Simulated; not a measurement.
# λ, α²F and ρ(T) of Pt (Fm-3m), part 2 of 3

Question: is the lattice of Pt (Fm-3m) stable, and if so, what are its coupling constant and resistivity?

DFT PBE, scalar-relativistic, plane waves, PAW.

So far. Step 2 (Rough relaxation): The largest force is now zero by symmetry and the largest stress component 0.10 GPa. Step 3 (Relaxation): The largest force is now zero by symmetry and the largest stress component 0.0082 GPa, small enough for phonons. The relaxed cell has a = 3.971 Å (conventional setting).

## (4) Lattice stability: q 2×2×2, k 8×8×8

Couplings are defined for a stable lattice alone, so phonons come first.

input.yaml reads:

```yaml
crystal:
  lattice:
    - [0.0, 1.9854265035, 1.9854265035]
    - [1.9854265035, 0.0, 1.9854265035]
    - [1.9854265035, 1.9854265035, 0.0]
  atoms:
    - { symbol: Pt, position: [0.0, 0.0, 0.0] }
kpoints:
  mp_grid: { grid: [8, 8, 8] }
hamiltonian:
  xc: pbe
scf:
  occupations: { method: methfessel_paxton, width: 0.2 }
output:
  eigenvalues: true
phonons:
  method: dfpt
  qmesh: [2, 2, 2]
  temperatures: { t_max: 1000, t_step: 50 }
  qpath:
    path:
      - [[0.0, 0.0, 0.0], [0.5, 0.0, 0.5], [0.625, 0.25, 0.625]]
      - [[0.375, 0.375, 0.75], [0.0, 0.0, 0.0], [0.5, 0.5, 0.5], [0.5, 0.25, 0.75], [0.5, 0.0, 0.5]]
    npoints: 10
```

Run with:

```console
> dft run input.yaml --threads 4 --pin off --max-ram 10240MiB --backend cpu --events-out ev --progress --plain --runs-dir out
```

Numbers of over 12 decimals in the logs are rounded to 6 here.

Output:

```text
[...]
Crystal: 1 atoms, lattice volume = 15.653 Å³
Basis set: ecut = 420 eV, 331 PW (Γ), exchange–correlation on 40×40×40 points (8 copies of the dense FFT grid, shifted against one another)
Bands: 13, of which v1, the nominal top of the filled ones, is band 9 counted from 1 (8 counted from 0)
Symmetry: 48 space group operations
k-points: 29 of 512
[...]
SCF iter   1: F=—  HF=-12522.998189 eV  |F-HF|=—  |Δ(HF+E_count)|=         —  Δρ=4.79e-3  dr2=2.41e-3  ethr=1.77e-3  ⟨swp⟩=4.7  Hψ=1892  notcnv=0
[...]
SCF iter   7: F=-12522.998181 eV  HF=-12522.998181 eV  |F-HF|=9.09e-12  |Δ(HF+E_count)|=  1.82e-11  S|Δr|=    0.00e0  Δρ=4.14e-8  dr2=2.20e-13  ethr=1.00e-12  ⟨swp⟩=5.0  Hψ=1452  notcnv=0
SCF 1 converged in 7 iterations: F = -12522.998181 eV  dr2 = 2.20e-13
[...]
NSCF: frozen V_eff on 29 k-points
[...]
DFPT response loops at q = (0, 0, 0) (fractional): preconditioner auto → Kerker (q_TF=auto, 2.793 Å⁻¹) (partly filled bands, converged f_vac=0.000); β = 1.00, the filter's whole step (`scf.mixing.beta` (0.50) is not read by the response loops under this deck's `scf.mixing.preconditioner`; to damp them name `kerker` or `kerker_dos`, under which they read `scf.mixing.beta`, and type it under 1.00, their step now; both keys bind the ground state too); Broyden in place of MSR1
[...]
SCF converged after 7 iterations
Stability not checked: this state was not tested for a lower state beside it, because cold or Methfessel-Paxton smearing, or corrected tetrahedra, fill the levels in a way that the test cannot read (fill_not_monotonic; see scf.lower_state_search)
Free energy (F): -12522.998181 eV
[...]
Internal energy: -12522.996708 eV  (E = F + TS)
E sigma→0 (E₀):  -12522.997813 eV
Entropy (-TS):   -0.001474 eV (-1.474 meV/atom)
Fermi energy:    22.179684 eV
Step filling:    the computed levels leave a gap of 0.0221 eV = 0.1 smearing widths at the electron count; against every level under it full and every level over it empty, smearing changes F+E_penalty+E_count by -0.176 meV and its σ→0 estimate by +0.193 meV
[...]
--- Band table (eV; the first three rows and the last of 29) ---
  k-point 0: bands = [... 5 lower, 18.6571, 18.6571, 18.6571, 20.6836, 20.6836, 36.9788, 41.7115, 41.7115]
  k-point 1: bands = [... 5 lower, 18.4324, 18.8652, 18.8652, 20.5920, 20.5920, 37.7960, 39.2663, 42.5775]
  k-point 2: bands = [... 5 lower, 18.3375, 19.0116, 19.0116, 20.8593, 20.8593, 35.3384, 38.5412, 44.4113]
  k-point 28: bands = [... 5 lower, 17.9415, 17.9415, 20.3526, 22.6867, 29.1222, 30.3482, 30.3482, 33.9749]
--- Phonons (Γ-DFPT): 1 representative perturbation + reference (Σ response iterations 3) ---
  ASR residual: 4.963e-5 → 0.000e0 eV/Å²; symmetrization residual: 4.093e-12 eV/Å²
  ASR residual per site (eV/Å²): 4.96e-5
  Γ frequencies (cm⁻¹): 0.00 0.00 0.00
--- Phonons (arbitrary-q DFPT): 3 irreducible q on the 2×2×2 mesh ---
  q = [0.0000, 0.0000, 0.0000] (star 1, of the zone-centre solve; hermiticity 2.24e-9, symmetrization 8.25e-8): -0.00 -0.00 0.00
  q = [0.0000, 0.0000, -0.5000] (star 4, 1 solved perturbation on 150 of 512 k-point pairs; hermiticity 8.64e-8, symmetrization 4.32e-8): 92.21 92.21 187.76
  q = [0.0000, -0.5000, -0.5000] (star 3, 2 solved perturbations in 154 linear systems a pass and spin channel, the states on 95 of 512 k-point pairs; hermiticity 3.02e-9, symmetrization 1.48e-9): 120.58 120.58 183.10
  sum rule: each row above includes the acoustic sum rule's correction from the zone centre's row sums; it moved no ω² by more than (0.26 cm⁻¹)²
  mesh force constants: q→R imaginary residual 0.00e0; ASR residual 4.963e-5 → 0.000e0 eV/Å²; symmetrization residual 5.329e-15 eV/Å²
  interpolated dispersion: 62 rows × 3 modes
  density of states and harmonic sums: on the 28×28×28 q-mesh, interpolated from the force constants of a 2×2×2 supercell (no non-analytic term)
  largest difference from the sums on the solved wave vectors: F 7.18e-2 eV, S 1.04e-4 and C_V 3.23e-5 eV/K
  zero-point energy: 0.023001 eV/cell   skipped modes (ω ≤ 0): 3   left out of the sums: 4.56e-5 of the cell's modes: C_V's classical limit lies that fraction below 3 k_B per atom; for a crystal, a wire or a layer, F and S can be off by more, and a phonons.interpolated_qmesh denser along its periods is the remedy for the sampling
```

Elapsed: 4.3 s, on 4 threads of Intel Xeon Platinum 8375C at 2.90GHz (Ice Lake), shared host; peak memory 0.47 GiB; 13 s of CPU time.

In the SCF lines HF is the Harris–Foulkes energy and dr2 the Hartree energy of the density residual, in eV; the loop may stop once dr2 is under the threshold and the program's other checks hold. Hψ counts applications of the Hamiltonian.

Numbers from this step:

```yaml
zero_point_energy: 0.02300 eV/cell
share_of_imaginary_modes_in_the_plain_interpolation_between_solved_wavevectors: 0
highest_frequency_solved_or_plainly_interpolated: 187.8 cm⁻¹
debye_temperature_second_moment: 239 K
```

Solved on the 2×2×2 mesh alone; all other wavevectors are interpolated. Phonon branches along the path, in cm⁻¹:

| point | branch 1 | branch 2 | branch 3 |
| --- | --- | --- | --- |
| Γ | 0 | 0 | 0 |
| halfway | 89 | 89 | 132 |
| X | 121 | 121 | 183 |
| halfway | 119 | 129 | 180 |
| U | 113 | 147 | 169 |
| jump to K | 113 | 147 | 169 |
| halfway | 71 | 102 | 142 |
| Γ | 0 | 0 | 0 |
| halfway | 65 | 65 | 133 |
| L | 92 | 92 | 188 |
| halfway | 104 | 129 | 176 |
| W | 123 | 157 | 157 |
| halfway | 122 | 133 | 176 |
| X | 121 | 121 | 183 |

The phonon branches as a text plot (rows in cm⁻¹):

```
    184 |           ***                         *****          **
    176 |         **   **                      *     **      **
    168 |                **                   *        **   *
    160 |        *         ****                          ***
    153 |       *          *   *             *           * *
    145 |                ** *   *                       *   *
    137 |               *    **                        *     *
    129 |      *       *                    *         *       *
    121 |           ****       * *                   *   ********
    113 |    **   **    ***                *            *
    106 |        *         *    *                   * **
     98 |       *           *     **              ****
     90 |      *             **                ****
     82 |   *                  * *        *   *
     74 |    **                 *            *
     67 |                         ***       *
     59 |  **                    *       *
     51 |                                  *
     43 |  *                      ***     *
     35 |                            *
     27 | *                         *   **
     20 | *                          *
     12 |                            *  *
      4 |*                            **
         Γ           X  U|K            Γ         L        W     X
```

Lowest modes at the softest wavevector of the mesh. Modes at q = (0.000, 0.000, 0.500):

| mode | frequency (cm⁻¹) |
| --- | --- |
| 1 | 92.2 |
| 2 | 92.2 |
| 3 | 187.8 |

Displacements in mode 2 (92.2 cm⁻¹), the largest set to 1, in the home cell:
```
Pt1 0.00 1.00 1.00
```

Displacements in mode 3 (187.8 cm⁻¹), the largest set to 1, in the home cell:
```
Pt1 -1.00 -1.00  1.00
```

Among the solved wavevectors the lowest mode, translations apart, is 92.2 cm⁻¹, so these are real on this k mesh.

## (5) Resistivity: q 2×2×2, k 8×8×8, scattering 12×12×12

A first run on coarse meshes.

input.yaml: that of step 4 with these lines changed.

```diff
@@ -24 +24,6 @@
     npoints: 10
+  electrical_resistivity:
+    mesh: [12, 12, 12]
+    temperatures: [20.0, 50.0, 80.0, 100.0, 150.0, 200.0, 273.0, 300.0, 400.0, 500.0, 600.0, 800.0]
+  superconductivity: { mesh: [12, 12, 12], eliashberg_equations: false }
+  electron_occupations: "off"
```

Output:

```text
[...]
Crystal: 1 atoms, lattice volume = 15.653 Å³
Basis set: ecut = 420 eV, 331 PW (Γ), exchange–correlation on 40×40×40 points (8 copies of the dense FFT grid, shifted against one another)
Bands: 13, of which v1, the nominal top of the filled ones, is band 9 counted from 1 (8 counted from 0)
Symmetry: 48 space group operations
k-points: 29 of 512
[...]
SCF iter   1: F=—  HF=-12522.998189 eV  |F-HF|=—  |Δ(HF+E_count)|=         —  Δρ=4.79e-3  dr2=2.41e-3  ethr=1.77e-3  ⟨swp⟩=4.7  Hψ=1892  notcnv=0
[...]
SCF iter   7: F=-12522.998181 eV  HF=-12522.998181 eV  |F-HF|=9.09e-12  |Δ(HF+E_count)|=  1.82e-11  S|Δr|=    0.00e0  Δρ=4.14e-8  dr2=2.20e-13  ethr=1.00e-12  ⟨swp⟩=5.0  Hψ=1452  notcnv=0
SCF 1 converged in 7 iterations: F = -12522.998181 eV  dr2 = 2.20e-13
[...]
SCF iter   1: F=—  HF=-12522.998189 eV  |F-HF|=—  |Δ(HF+E_count)|=         —  Δρ=4.79e-3  dr2=2.41e-3  ethr=1.77e-3  ⟨swp⟩=4.7  Hψ=1892  notcnv=0
[...]
SCF iter   7: F=-12522.998181 eV  HF=-12522.998181 eV  |F-HF|=5.46e-12  |Δ(HF+E_count)|=  1.09e-11  S|Δr|=    0.00e0  Δρ=3.96e-8  dr2=2.05e-13  ethr=1.00e-12  ⟨swp⟩=2.0  Hψ=766  notcnv=0
SCF 2 converged in 7 iterations: F = -12522.998181 eV  dr2 = 2.05e-13
[...]
SCF converged after 7 iterations
[...]
Free energy (F): -12522.998181 eV
[...]
Internal energy: -12522.996708 eV  (E = F + TS)
E sigma→0 (E₀):  -12522.997813 eV
Entropy (-TS):   -0.001474 eV (-1.474 meV/atom)
Fermi energy:    22.179684 eV
[...]
--- Band table (eV; the first three rows and the last of 29) ---
  k-point 0: bands = [... 5 lower, 18.6571, 18.6571, 18.6571, 20.6836, 20.6836, 36.9788, 41.7115, 41.7115]
  k-point 1: bands = [... 5 lower, 18.4324, 18.8652, 18.8652, 20.5920, 20.5920, 37.7960, 39.2663, 42.5775]
  k-point 2: bands = [... 5 lower, 18.3375, 19.0116, 19.0116, 20.8593, 20.8593, 35.3384, 38.5412, 44.4113]
  k-point 28: bands = [... 5 lower, 17.9415, 17.9415, 20.3526, 22.6867, 29.1222, 30.3482, 30.3482, 33.9749]
[...]
ASR residual: 3.647e-5 → 0.000e0 eV/Å²; symmetrization residual: 4.093e-12 eV/Å²
  ASR residual per site (eV/Å²): 3.65e-5
  Γ frequencies (cm⁻¹): 0.00 0.00 0.00
--- Phonons (arbitrary-q DFPT): 3 irreducible q on the 2×2×2 mesh ---
[...]
interpolated dispersion: 62 rows × 3 modes
[...]
--- Electrical resistivity: potentials and phonons of a 2×2×2 supercell ---
  scattering by harmonic phonons alone, with no dipole-dipole term; scattering by other electrons, impurities, surfaces and spin disorder is left out, and so is spin–orbit coupling
  the resistivity is that of a variational response, whose dependence on the energy is improved iteratively
  at the Fermi level of each mesh (of a tensor a third of its trace):
           mesh   spin    states/(eV spin)  plasma energy (eV)         λ      λ_tr    ħω_log (meV)
       12×12×12                     0.9434              8.5056    0.4514    0.5032          12.584
          6×6×6                    17.7880              6.4995    0.3938    7.6693          11.598
          3×3×3                     0.6356              7.3983    0.5328    0.7724          14.530
  resistivity on the deck's mesh, µΩ·cm:
     T (K)       trace/3  mesh converged            xx            yy            zz    lowest order   relaxation time
     20.00     1.5234e-2              no     1.5234e-2     1.5234e-2     1.5234e-2       3.6066e-2         1.6388e-2
     50.00     5.1457e-1              no     5.1457e-1     5.1457e-1     5.1457e-1       6.9217e-1         5.0014e-1
     80.00      1.4555e0              no      1.4555e0      1.4555e0      1.4555e0        1.6925e0          1.3973e0
    100.00      2.1032e0              no      2.1032e0      2.1032e0      2.1032e0        2.3705e0          2.0177e0
    150.00      3.6581e0              no      3.6581e0      3.6581e0      3.6581e0        4.0250e0          3.5125e0
    200.00      5.1373e0              no      5.1373e0      5.1373e0      5.1373e0        5.6301e0          4.9363e0
    273.00      7.2107e0              no      7.2107e0      7.2107e0      7.2107e0        7.9094e0          6.9333e0
    300.00      7.9527e0              no      7.9527e0      7.9527e0      7.9527e0        8.7366e0          7.6480e0
    400.00      1.0598e1              no      1.0598e1      1.0598e1      1.0598e1        1.1734e1          1.0200e1
    500.00      1.3091e1              no      1.3091e1      1.3091e1      1.3091e1        1.4641e1          1.2610e1
    600.00      1.5426e1              no      1.5426e1      1.5426e1      1.5426e1        1.7466e1          1.4878e1
    800.00      1.9615e1              no      1.9615e1      1.9615e1      1.9615e1        2.2896e1          1.8986e1
  mean free path at 20 K (of a tensor a third of its trace): 5492 nm by what each carries, 2651 by the Fermi surface alone
  Hall coefficient in a weak field at 20 K (a third of the trace): -2.703e-11 m³/C (as a tensor it moves by 6.8 % between the two finest meshes); by each state's relaxation time: (none: it, or that of a finer mesh, parts from a neighbouring mesh's by over half of the finer one's); by a constant relaxation time: -7.607e-11 m³/C
[...]
the resistivity times a path that all electrons share, by the Fermi surface of the deck's mesh alone (a third of the trace): 4.039e-16 Ω·m²
  not converged in the mesh (λ; λ_tr; the resistivity at 20 K by 58.95 %; the resistivity at 50 K by 62.59 %; the resistivity at 80 K by 74.61 %; the resistivity at 100 K by 76.21 %; the resistivity at 150 K by 76.94 %; the resistivity at 200 K by 69.18 %; the resistivity at 273 K by 64.59 %; the resistivity at 300 K by 62.13 %; the resistivity at 400 K by 56.94 %; the resistivity at 500 K by 55.03 %; the resistivity [...]
  vibrations of 8 cells: unjudged by the run; compare a larger repeat
  the changes of the potential over all sites missed a rigid shift's by 0.00 % (the site terms' by 0.12 %)
  between the force constants' wavevectors the phonons are obtained by Fourier interpolation alone: phonons.electron_occupations is off
--- Superconductivity: potentials and phonons of a 2×2×2 supercell ---
  pairing by harmonic phonons, in the closed forms alone; spin fluctuations are left out, and so is spin–orbit coupling
           mesh         λ    ħω_log (meV)  μ* declared at (meV)
       12×12×12    0.4514          12.584               13.809
          6×6×6    0.3938          11.598               12.831
          3×3×3    0.5328          14.530               15.599
  λ by the species' shares of the modes' patterns: Pt 0.4514
  transition temperature on the deck's mesh (K), isotropic and anisotropic, restricted to the Fermi surface (FSR) and over the full bandwidth (FBW), and the last with the density of states resolved in a narrower window:
        μ*   McMillan   Allen–Dynes      iso. FSR      iso. FBW    aniso. FSR    aniso. FBW  narrow window
      0.08      1.610         1.642             -             -             -             -              -
      0.10      1.144         1.164             -             -             -             -              -
      0.12      0.766         0.778             -             -             -             -              -
      0.13      0.610         0.619             -             -             -             -              -
      0.14      0.475         0.483             -             -             -             -              -
      0.16      0.267         0.271             -             -             -             -              -
      0.20      0.054         0.054             -             -             -             -              -
  not judged without the Eliashberg equations: between neighbouring meshes, the two finest first, λ moves by 12.75 % and 35.29 %
  vibrations of 8 cells: unjudged by the run; compare a larger repeat
[...]
```

Elapsed: 42 s, on 4 threads; peak memory 0.56 GiB; 2.4 min of CPU time.

Numbers from this step:

| Property | Result |
| --- | --- |
| resistivity at 300 K | 7.953 μΩ cm |
| coupling constant λ | 0.4514 |
| density of states at the Fermi level | 0.9434 states/eV a spin and cell |
| log mean phonon energy ħω_log | 12.58 meV |
| transport coupling constant λ_tr | 0.5032, 0.5032, 0.5032 (xx, yy, zz) |
| Drude plasma energy | 8.506, 8.506, 8.506 eV (xx, yy, zz) |
| resistivity times mean free path | 4.039, 4.039, 4.039 × 10⁻¹⁶ Ω m² (xx, yy, zz) |
| second-moment phonon energy ħω₂ | 13.81 meV |
| coupling λ by branch | 0.217, 0.156, 0.0781 (branches by rank of frequency) |

Table of Eliashberg function α²F by phonon energy; read off at these points:

| phonon energy (meV) | α²F | α²F tr |
| --- | --- | --- |
| 1.0 | 0 | 0 |
| 2.0 | 2.5e-4 | 2.0e-4 |
| 3.0 | 0.00160 | 1.0e-3 |
| 4.0 | 0.00615 | 0.00440 |
| 5.0 | 0.0126 | 0.0101 |
| 6.0 | 0.0247 | 0.0223 |
| 7.0 | 0.0431 | 0.0402 |
| 8.0 | 0.0663 | 0.0607 |
| 9.0 | 0.0992 | 0.0908 |
| 10.0 | 0.140 | 0.130 |
| 11.0 | 0.211 | 0.207 |
| 12.0 | 0.333 | 0.366 |
| 13.0 | 0.369 | 0.422 |
| 14.0 | 0.390 | 0.459 |
| 14.6 | 0.424 | 0.504 |
| 15.0 | 0.275 | 0.305 |
| 16.0 | 0.179 | 0.217 |
| 17.0 | 0.168 | 0.221 |
| 18.0 | 0.138 | 0.186 |
| 19.0 | 0.0668 | 0.0813 |
| 20.0 | 0.104 | 0.133 |
| 21.0 | 0.220 | 0.303 |
| 22.0 | 0.0849 | 0.110 |
| 23.0 | 0.00991 | 0.0107 |

Resistivity, by row:

| T (K) | ρ_xx (μΩ cm) | ρ_yy | ρ_zz | ρ by Ziman's lowest order, mean | ρ by relaxation times, mean | within 2 % of the coarser mesh |
| --- | --- | --- | --- | --- | --- | --- |
| 20 | 0.01523 | 0.01523 | 0.01523 | 0.03607 | 0.01639 | no |
| 50 | 0.5146 | 0.5146 | 0.5146 | 0.6922 | 0.5001 | no |
| 80 | 1.456 | 1.456 | 1.456 | 1.692 | 1.397 | no |
| 100 | 2.103 | 2.103 | 2.103 | 2.37 | 2.018 | no |
| 150 | 3.658 | 3.658 | 3.658 | 4.025 | 3.512 | no |
| 200 | 5.137 | 5.137 | 5.137 | 5.63 | 4.936 | no |
| 273 | 7.211 | 7.211 | 7.211 | 7.909 | 6.933 | no |
| 300 | 7.953 | 7.953 | 7.953 | 8.737 | 7.648 | no |
| 400 | 10.6 | 10.6 | 10.6 | 11.73 | 10.2 | no |
| 500 | 13.09 | 13.09 | 13.09 | 14.64 | 12.61 | no |
| 600 | 15.43 | 15.43 | 15.43 | 17.47 | 14.88 | no |
| 800 | 19.62 | 19.62 | 19.62 | 22.9 | 18.99 | no |

By its own test the run is not converged in the mesh. λ = 0.451 and 7.95 μΩ cm at 300 K. The run's own test puts 62 % between its two finest meshes on the component of the resistivity at 300 K that moves most, so it is not converged. By the run's own test λ moves by 13 % between its two finest scattering meshes.

(Part 2 of 3 ends here.)

[Logs are printed without paths, hosts, clocks, repeated set-up lines and the standing remarks that a program may print on its own settings, such as how far it seeks lower states.]

[Hosts, paths, dates, database ids (printed as entryN), source tags and the programs' standing remarks are cut or masked in the printed files.]
